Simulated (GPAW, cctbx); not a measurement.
# How far are the atoms of LiZn3B from free atoms?

Aim: compute the bonding part of the density of LiZn3B, find which reflections carry it, and see how it biases an ordinary refinement.

The cell comes from substitution in a known structure type and wasn't matched to any measured phase. All numbers below are calculated.

### 1. Find the equilibrium geometry

The density hangs on the geometry, so cell and atoms are relaxed first, with the symmetry held. The cutoff is set higher than for the density because stress converges slowly with plane waves.

Settings: GPAW 26.7.0, PBE, 670 eV, 4×4×4 k-points, Fermi–Dirac width 0.1 eV, BFGS to 0.03 eV/Å.

```text
cell
1.0
     0.000000000    0.000000000    4.879000000
     5.892000000    0.000000000    0.000000000
    -2.946000000    5.102621679    0.000000000
Zn B Li
6 2 2
Direct
0.750000000 0.151250000 0.302500000
0.750000000 0.151250000 0.848750000
0.250000000 0.848750000 0.151250000
0.750000000 0.697500000 0.848750000
0.250000000 0.848750000 0.697500000
0.250000000 0.302500000 0.151250000
0.000000000 0.000000000 0.000000000
0.500000000 0.000000000 0.000000000
0.250000000 0.333333333 0.666666667
0.750000000 0.666666667 0.333333333
```

```console
$ OMP_NUM_THREADS=1 mpirun -n 4 gpaw python run.py > gpaw.log
```

```text
BFGS:    0      -18.689982        4.041252
BFGS:    1      -19.956765        3.068685
BFGS:    2      -21.816961        1.122818
BFGS:    3      -22.157251        0.480237
...
BFGS:   14      -22.412262        0.110321
BFGS:   15      -22.417486        0.073056
BFGS:   16      -22.419190        0.022133
cell  4.6199 5.8342 5.8342  120.00 90.00 90.00
volume 136.182 A^3, largest force 0.022 eV/A, largest stress 0.17 GPa
```

After 16 steps the volume has changed by -7.2 % and the energy by -3.729 eV; the largest stress left is 0.17 GPa. It took 9.1 min on 4 cores of Arm Neoverse V1 (shared host), peak memory 1.4 GiB.

Relaxed structure: P6_3/mmc (no. 194), a = 5.8342 Å, b = 5.8342 Å, c = 4.6199 Å, α = 90.00°, β = 90.00°, γ = 120.00°.

```csv
atom,mult.,x,y,z
Zn1,6,0.1850,0.3700,3/4
B1,2,0,0,0
Li1,2,1/3,2/3,1/4
```

### 2. Density and charge transfer

X-rays see the whole electron density, so the PAW density is rebuilt with its core regions. Subtracting spherical free atoms from the same code cancels the cores and leaves the deformation density Δρ, the part due to bonding.

Settings: PBE, 550 eV, 5×5×5 k-points, Fermi–Dirac width 0.1 eV; primitive cell of 10 atoms.

```console
$ OMP_NUM_THREADS=1 mpirun -n 4 gpaw python run.py > gpaw.log
```

```text
|iter:   1|       0s |  -24.896824 | +1.01 |       |
|iter:   2|       2s |  -24.115914 | -0.27 | -1.21 |
|iter:   3|       4s |  -22.406233 | -0.40 | -1.26 |
...
|iter:  13|      22s |  -22.408646c| -6.30 | -5.62c|
|iter:  14|      23s |  -22.408646c| -6.78 | -6.02c|
|iter:  15|      25s |  -22.408646c| -7.52c| -6.11c|
```

```text
grid (50, 64, 64)  electrons 196.000  moved by bonding 1.451 e
deformation density beyond 0.5 A of the nuclei: max 0.063, min -0.116 e/A^3
atom        x       y       z   Voronoi charge  moment
Zn1    0.7500  0.1850  0.3700      0.127       0.00
Zn2    0.7500  0.1850  0.8150      0.127       0.00
Zn3    0.2500  0.8150  0.1850      0.127       0.00
Zn4    0.7500  0.6300  0.8150      0.127       0.00
Zn5    0.2500  0.8150  0.6300      0.127       0.00
Zn6    0.2500  0.3700  0.1850      0.127       0.00
B 7    0.0000  0.0000  0.0000     -0.308       0.00
B 8    0.5000  0.0000  0.0000     -0.308       0.00
Li9    0.2500  0.3333  0.6667     -0.073       0.00
Li10   0.7500  0.6667  0.3333     -0.073       0.00
mean inner potential of superposed free atoms 16.686 V
total magnetic moment 0.000 muB
```

Deformation density in a plane through the shortest contact of the Zn atom at the origin, in 0.01 e/Å³ (clipped at ±99); x from -1.6 to 3.8 Å, y from 2.4 down to -2.4 Å:

```text
  0   0   0   0   2   1  -3   .   4   6   5   2   0   0  -1  -1
 -1  -1  -1   0   2   2   .   .   .   2   3   1   0  -1  -1  -1
 -1  -1   0   1   4   5   5   .  -4   0   2   1   0   0   0   0
  0   0   0   1   3   5   6   1   0   3   3   2   1   1   1   0
  0   0   0  -3  -5  -4   1   3   4   2   0   1   3   4   2  -2
  2   1  -2  -5   .   .  -8   0   3  -1   .   .   4   6   2  -7
  3   3  -2  -9   .   . -11  -1   5   3   .   .   3   5   1 -10
  4   4   0  -7   .   .  -7   1   6   5   .   .  -2   3   1  -8
  5   5   4  -1  -4  -4  -3   2   4   3   1   0   2   4   3   1
  4   5   4   2   1   0   0   1   1   1   2   3   3   1   1   5
  3   3   3   2   1   0   0   0   0   0   1   2   0  -4   .   5
  2   2   1   1   0   0   0  -1  -1   0   1   3   2   .   .   .
  2   1   1   0   .   .   0  -1   0   0   2   4   6   4   .  -4
```

Atoms in or within 0.15 Å of the plane: Zn (0.0, 0.0), B (3.4, -2.0), B (1.0, 2.0), B (2.2, 0.0) Å. Dots mark points within about 0.45 Å of a nucleus; large values next to them are atomic features.

B gains most (-0.31 e) and Zn loses most (+0.13 e); B is the most electronegative element, but the order of the others doesn't follow electronegativity. Such charges fall far short of formal ones, since overlapping free atoms already put density on their neighbours. Along the shortest contact from the Zn atom at the map's origin, Zn–B at 2.20 Å, Δρ is +0.04 e/Å³ at the midpoint and highest, +0.05, 1.25 Å from Zn (points within 0.5 Å of a nucleus left out): little piles up between the atoms. At the midpoints of other shortest contacts it is +0.03 (B–B, 2.31 Å), +0.04 (Zn–Zn, 2.60 Å) and +0.01 (Zn–Li, 2.75 Å) e/Å³. Point values carry grid noise of about 0.01 e/Å³. The run needed 15 iterations, 35 s.

### 3. From the density to structure factors

The Fourier components of Δρ, added to those of the free atoms, give the static X-ray structure factors; the Mott–Bethe relation turns them into the Fourier components V of the potential that fast electrons feel.

```text
static structure factors of the conventional cell: F in electrons, V (Mott-Bethe) in volts
   h  k  l      d  |F| table  |F| free   |F| DFT   change   |V| free  |V| DFT  change %
   1  0  0  5.0526    12.050    12.038    12.245    0.207     1.313    1.135    -13.5
   1  0  1  3.4095    54.760    54.757    54.599   -0.158     2.524    2.586      2.4
   1  1  0  2.9171    34.945    34.884    34.269   -0.615     0.576    0.752     30.6
   2  0  0  2.5263    66.046    65.820    65.292   -0.528     2.811    2.924      4.0
   0  0  2  2.3099   140.440   139.830   138.723   -1.107     6.496    6.695      3.1
   2  0  1  2.2165   117.631   117.090   116.553   -0.537     5.862    5.951      1.5
   1  0  2  2.1008     1.344     1.380     1.588    0.208     0.751    0.720     -4.1
   2  1  0  1.9097    56.874    56.562    56.229   -0.333     2.945    2.985      1.4
   1  1  2  1.8109    39.085    38.867    38.724   -0.144     1.990    2.006      0.8
   2  1  1  1.7649    13.225    13.134    13.130   -0.004     0.426    0.427      0.1
   2  0  2  1.7047    65.575    65.179    65.024   -0.155     3.299    3.314      0.5
   3  0  0  1.6842    39.293    38.989    39.066    0.076     1.117    1.109     -0.7
   3  0  1  1.5823    53.100    52.753    52.652   -0.101     2.208    2.216      0.4
   1  0  3  1.4731    40.440    40.196    40.192   -0.004     1.535    1.535      0.0
```

The largest X-ray change is -1.11 e on 002, 0.8 % of |F|. For electrons V goes as (Z − F)/g², so a change of F counts against Z − F, which is small at low angle and wherever the atoms' terms cancel: |V| of 110 moves by +30.6 % (0.58 to 0.75 V) against -1.8 % in |F|. The tabulated Hartree–Fock atoms differ from the free DFT atoms by up to 0.61 e, so the choice of reference atom matters too.

### 4. Which functional?

The same geometry is run with other functionals, to see whether the bonding signal is larger than the spread between approximations. Free atoms are LDA for LDA and PBE otherwise; meta-GGAs and hybrids keep PBE cores. Any other changed setting is in the row's label.

| run | ΔF 002 (e) | ΔF 110 (e) | ΔF 201 (e) | q(B) (e) | moved (e) | time |
| --- | --- | --- | --- | --- | --- | --- |
| PBE | -1.107 | -0.615 | -0.537 | -0.308 | 1.451 | 35 s |
| LDA | -1.086 | -0.611 | -0.528 | -0.296 | 1.404 | 33 s |
| r2SCAN | -1.060 | -0.570 | -0.456 | -0.316 | 1.544 | 83 s |

At the base's settings ΔF(002) spans -1.107 to -1.060 e, a spread of 4 % of the PBE value; over the three listed reflections the spread is at most 15 %, so sign and size hold across the functionals. Times are from shared hosts.

### 5. Refining ordinary atoms against data with bonding

Routine crystallography fits spherical atoms. To see the bias, intensities are simulated from tabulated atoms plus the DFT change ΔF, so that bonding alone can misfit (5968 reflections of the full sphere, merged to the counts below, to 0.45 Å, 1.5 % proportional noise plus counting noise, assumed isotropic U as listed, Δρ smeared by the mean U) and refined with cctbx over different ranges.

| range | data | R1 | GooF | U Zn1 (true 0.0044) | U B1 (true 0.0071) | U Li1 (true 0.0077) | largest shift (Å) | Δρ max, min (e/Å³) |
| --- | --- | --- | --- | --- | --- | --- | --- | --- |
| all data | 332 | 0.0041 | 1.05 | 0.0044 | 0.0073 | 0.0076 | 0.0001 | 0.28, -0.17 |
| low resolution, d > 0.84 | 61 | 0.0038 | 1.34 | 0.0042 | 0.0064 | 0.0082 | 0.0001 | 0.10, -0.09 |
| high order, d < 0.75 | 251 | 0.0043 | 0.95 | 0.0044 | 0.0073 | 0.0074 | 0.0001 | 0.20, -0.16 |
| occupancies free, d > 0.7 | 101 | 0.0037 | 1.17 | 0.0044 | 0.0084 | 0.0088 | 0.0001 | 0.12, -0.10 |

With all data GooF is 1.05, diluted by the many high-angle data; the misfit shows at low resolution; the top residual peak lies 1.57 Å from Li and 1.67 Å from Zn, between them. No U is off by more than 3 s.u. at low resolution. With Zn1 held at 1 and the scale free, the other occupancies refine to B1 1.029(0.010) and Li1 1.024(0.018), within three s.u. of full.

### 6. Answer

Bonding moves 1.45 e in the primitive cell of LiZn3B and changes the structure factors of the conventional cell in the table above by at most 1.11 e (002, 0.8 %), and among reflections above 2 % of the strongest by up to 1.8 % (110). The shortest bond, Zn–B, has Δρ = +0.04 e/Å³ at its midpoint. At the base's settings ΔF(002) spans -1.107 to -1.060 e, a spread of 4 % of the PBE value; over the three listed reflections the spread is at most 15 %, so sign and size hold across the functionals. With all data GooF is 1.05, diluted by the many high-angle data. Limits: static density, frozen cores, no spin–orbit coupling.

[Outputs are excerpts: Python notices, other lines and further rows are left out; steps that failed or that the build refused (PBEsol, TPSS) are not shown.]

[Logs are printed without paths, hosts, clocks, repeated set-up lines and the standing remarks that a program may print on its own settings, such as how far it seeks lower states.]
